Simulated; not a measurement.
# Simulated STM of V(100)-p(2x2)-Ce, top site, part 2 of 2

What would an STM show on V(100)-p(2x2)-Ce, top site at several biases?

Plane-wave DFT, PBE, built-in PAW (the session's first sound run).

So far, work function, upper face (eV): step 2 (relaxation) 2.72; step 3 (images and spectra) 2.70.

**4. Another functional: hamiltonian.xc = "r2scan"**

This step: plane-wave DFT, r2SCAN, built-in PAW; Tersoff-Hamann images, but for the change named below.

The geometry is kept and the functional is r2SCAN; other changes against the main runs: but for the change named below files and cutoff 420 → 500.

input.yaml

```yaml
crystal:
  lattice:
    - [6.04, 0.0, 0.0]
    - [0.0, 6.04, 0.0]
    - [0.0, 0.0, 26.6806999327]
  atoms:
    - { symbol: V, position: [0.0, 0.0, 0.3185823468] }
    - { symbol: V, position: [0.0, 0.5, 0.3185823468] }
    - { symbol: V, position: [0.5, 0.0, 0.3185823468] }
    - { symbol: V, position: [0.5, 0.5, 0.3185823468] }
    - { symbol: V, position: [0.25, 0.25, 0.3751775638] }
    - { symbol: V, position: [0.25, 0.75, 0.3751775638] }
    - { symbol: V, position: [0.75, 0.25, 0.3751775638] }
    - { symbol: V, position: [0.75, 0.75, 0.3751775638] }
    - { symbol: V, position: [0.0, 0.0, 0.4288770965] }
    - { symbol: V, position: [0.0, 0.5, 0.4304323568] }
    - { symbol: V, position: [0.5, 0.0, 0.4304323568] }
    - { symbol: V, position: [0.5, 0.5, 0.4307833848] }
    - { symbol: V, position: [0.2555495127, 0.2555495127, 0.4868600292] }
    - { symbol: V, position: [0.2555495127, 0.7444504873, 0.4868600292] }
    - { symbol: V, position: [0.7444504873, 0.2555495127, 0.4868600292] }
    - { symbol: V, position: [0.7444504873, 0.7444504873, 0.4868600292] }
    - { symbol: V, position: [0.0, 0.0, 0.5324350195] }
    - { symbol: V, position: [0.0, 0.5, 0.5371474062] }
    - { symbol: V, position: [0.5, 0.0, 0.5371474062] }
    - { symbol: V, position: [0.5, 0.5, 0.5374292094] }
    - { symbol: Ce, position: [0.0, 0.0, 0.6125655476] }
kpoints:
  mp_grid: { grid: [10, 10, 1] }
hamiltonian:
  xc: r2scan
scf:
  occupations: { method: fermi_dirac, width: 0.05 }
  convergence: { dr2_threshold: 1.0e-09 }
  n_extra_bands: 39
efield:
  axis: 3
  dipole_correction: true
  ramp_position: 0.97
  ramp_width: 0.06
output:
  band_densities: [{ e_range: [-0.5, 0] }, { e_range: [0, 0.5] }]
  write_potential: true
  write_density: true
  volumetric_format: npy
```

The run is started by

```
dft run input.yaml --threads 4 --pin off --max-ram 12288MiB --backend cpu --events-out ev --progress --plain --runs-dir out
```

It took 23 min on 4 threads of Arm Neoverse V2, shared host; peak memory 8.4 GiB.

This step gave:

- energy at zero smearing: -64917.8480 eV
- work function, upper face: 2.677 eV
- work function, lower face: 3.884 eV
- dipole along the normal: 0.2433 e·Å
- decay constant at -0.5 V: 0.8731 Å⁻¹
- corrugation at -0.5 V, setpoint from 2.5 Å: 1.222 Å
- decay constant at +0.5 V: 0.8682 Å⁻¹
- step between the vacuum levels: -1.207 eV

Tip height over the top atom over a1 and a2. Constant current at the density 1.229e-03 e/Å^3, sample bias +0.5 V.

Ten even steps from '0' (1.58 Å) to '9' (2.71 Å):
```
46899999999999999999875
77899999999999999999887
88899999988888999999988
99999988888788888899999
99998887777777778889999
99998876665556667788999
99998766544444556788999
99988765433333345678999
99987654322112235678999
99987654211001234678899
99987653210000134578899
99987653210000134577899
99987653210001234578899
99987654321111234678899
99987754332222345678999
99988765443334456678999
99998776555555566788999
99998877766666677889999
99999888777777788889999
99999998888888889999999
88899999999999999999888
67899999999999999999876
06899999999999999999874
```
Columns: a1 from 0 to 0.978; rows upwards: a2 from 0 to 0.978.

The work function comes to 2.68 eV, -0.03 eV from the first level.

**5. Another functional: hamiltonian.xc = "lda"**

This step: plane-wave DFT, LDA, built-in PAW; Tersoff-Hamann images, but for the change named below.

The geometry is kept and the functional is LDA; other changes against the main runs: but for the change named below files.

input.yaml: that of step 4 with these lines changed.

```diff
@@ -30,3 +30,3 @@
 hamiltonian:
-  xc: r2scan
+  xc: lda
 scf:
```

The job ended after 4 min (4 threads; peak memory 5.6 GiB).

This step gave:

```yaml
energy_at_zero_smearing: -63591.3453 eV
work_function_upper_face: 2.905 eV
work_function_lower_face: 4.103 eV
dipole_along_the_normal: 0.2415 e·Å
decay_constant_at_minus_0p5_v: 0.8846 Å⁻¹
decay_constant_at_plus_0p5_v: 0.8847 Å⁻¹
step_between_the_vacuum_levels: -1.198 eV
```

The work function comes to 2.91 eV, +0.20 eV from the first level.

**6. The same run with other settings**

This step: plane-wave DFT, PBE, built-in PAW; Tersoff-Hamann images.

A run with a changed input: it repeats the earlier run that gave the images with kpoints.mp_grid.grid from [10, 10, 1] to [3, 3, 1]; its output block differs too.

input.yaml: that of step 5 with these lines changed.

```diff
@@ -28,5 +28,5 @@
 kpoints:
-  mp_grid: { grid: [10, 10, 1] }
+  mp_grid: { grid: [3, 3, 1] }
 hamiltonian:
-  xc: lda
+  xc: pbe
 scf:
```

The job ended after 28 s (4 threads; peak memory 2.4 GiB).

```
                                      quantity  this run  earlier run  difference
                work function, upper face (eV)     2.692        2.703      -0.011
                work function, lower face (eV)     3.871        3.868      0.0025
                 dipole along the normal (e·Å)    0.2377       0.2349      0.0028
                decay constant at -0.5 V (Å⁻¹)    0.8448       0.8509     -0.0061
                decay constant at +0.5 V (Å⁻¹)    0.8491       0.8527     -0.0036
corrugation at +0.5 V, setpoint from 2.5 Å (Å)     1.219        1.217      0.0025
```

What moves beyond 0.01 in its unit (for the dipole 0.5 % and 5e-5 e·Å, for corrugations under 0.1 Å a tenth of their size): dipole along the normal (+0.00282 e·Å) and work function, upper face (-0.0115 eV).

The change shows in the results, which are not taken further.

**7. A changed input**

Another changed input: it repeats the earlier run that gave the images with scf.occupations.method from fermi_dirac to cold, scf.occupations.width from 0.05 to 0.3 and basis.ecutrho_ratio to 9; its output block differs too.

input.yaml: that of step 6 with these lines changed.

```diff
@@ -28,3 +28,3 @@
 kpoints:
-  mp_grid: { grid: [3, 3, 1] }
+  mp_grid: { grid: [10, 10, 1] }
 hamiltonian:
@@ -32,3 +32,3 @@
 scf:
-  occupations: { method: fermi_dirac, width: 0.05 }
+  occupations: { method: cold, width: 0.3 }
   convergence: { dr2_threshold: 1.0e-09 }
@@ -45 +45,3 @@
   volumetric_format: npy
+basis:
+  ecutrho_ratio: 9
```

Elapsed: 9.6 min, on 4 threads; peak memory 6.2 GiB.

```
                                      quantity  this run  earlier run  difference
                work function, upper face (eV)     2.743        2.703       0.040
                work function, lower face (eV)     3.815        3.868      -0.053
                 dipole along the normal (e·Å)    0.2161       0.2349      -0.019
                decay constant at -0.5 V (Å⁻¹)    0.8531       0.8509      0.0022
                decay constant at +0.5 V (Å⁻¹)    0.8519       0.8527     -7.9e-4
corrugation at +0.5 V, setpoint from 2.5 Å (Å)     1.130        1.217      -0.087
```

What moves beyond 0.01 in its unit (for the dipole 0.5 % and 5e-5 e·Å, for corrugations under 0.1 Å a tenth of their size): dipole along the normal (-0.0188 e·Å), corrugation at +0.5 V, setpoint from 2.5 Å (-0.0865 Å), work function, lower face (-0.0535 eV) and work function, upper face (+0.0396 eV).

The change shows in the results, which are not taken further.

**8. What came out**

| Item | Value |
| --- | --- |
| work function | 2.70 eV |
| filled states, sample bias -0.1 V, setpoint the mean density at 2.5 Å | corrugation 0.76 Å, highest 1.2 Å off the nearest upper atom (Ce) |
| filled states, sample bias -0.1 V, setpoint the mean density at 4 Å | corrugation 0.34 Å, highest 1.5 Å off the nearest upper atom (Ce) |
| filled states, sample bias -0.5 V, setpoint the mean density at 4 Å | corrugation 0.90 Å, highest over Ce |
| filled states, sample bias -1 V, setpoint the mean density at 2.5 Å | corrugation 1.5 Å, highest over Ce |
| filled states, sample bias -1 V, setpoint the mean density at 4 Å | corrugation 0.86 Å, highest over Ce |
| empty states, sample bias +0.1 V, setpoint the mean density at 4 Å | corrugation 0.91 Å, highest over Ce |
| empty states, sample bias +0.5 V, setpoint the mean density at 2.5 Å | corrugation 1.2 Å, highest 1.5 Å off the nearest upper atom (Ce) |
| empty states, sample bias +0.5 V, setpoint the mean density at 4 Å | corrugation 0.69 Å, highest over Ce |
| empty states, sample bias +1 V, setpoint the mean density at 4 Å | corrugation 1.9 Å, highest over Ce |

**Reading.** The bright spots lie over a site between the upper atoms or, by bias and height, over Ce in the filled states and over Ce or, by bias and height, over a site between the upper atoms in the empty states, with corrugations from 0.34 to 1.9 Å. Atoms moved by up to 1.8 Å in the relaxation, so the end structure is to be read from its coordinates and not from the name. Between 3 and 5 Å the density falls as exp(−2κz) with κ from 0.71 to 0.87 Å⁻¹, so the current drops by a factor of 4.2 to 5.7 per ångström. Windows of 0.1 eV or less hold few states of the mesh, so their images are sensitive to sampling. The Tersoff-Hamann model takes an s-wave tip and leaves out forces between tip and sample. Images nearer than 3 Å are at the edge of what it can describe. The in-plane cell was held at the value typed in, not relaxed. The main runs have no spin polarisation; a magnetic state could lie lower and would change these results. Spin-orbit coupling is left out, which matters for the bands of elements this heavy.

[Logs are printed without paths, hosts, clocks, repeated set-up lines and the standing remarks that a program may print on its own settings, such as how far it seeks lower states.]

[Hosts, paths, dates, database ids (printed as entryN), source tags and the programs' standing remarks are cut or masked in the printed files.]
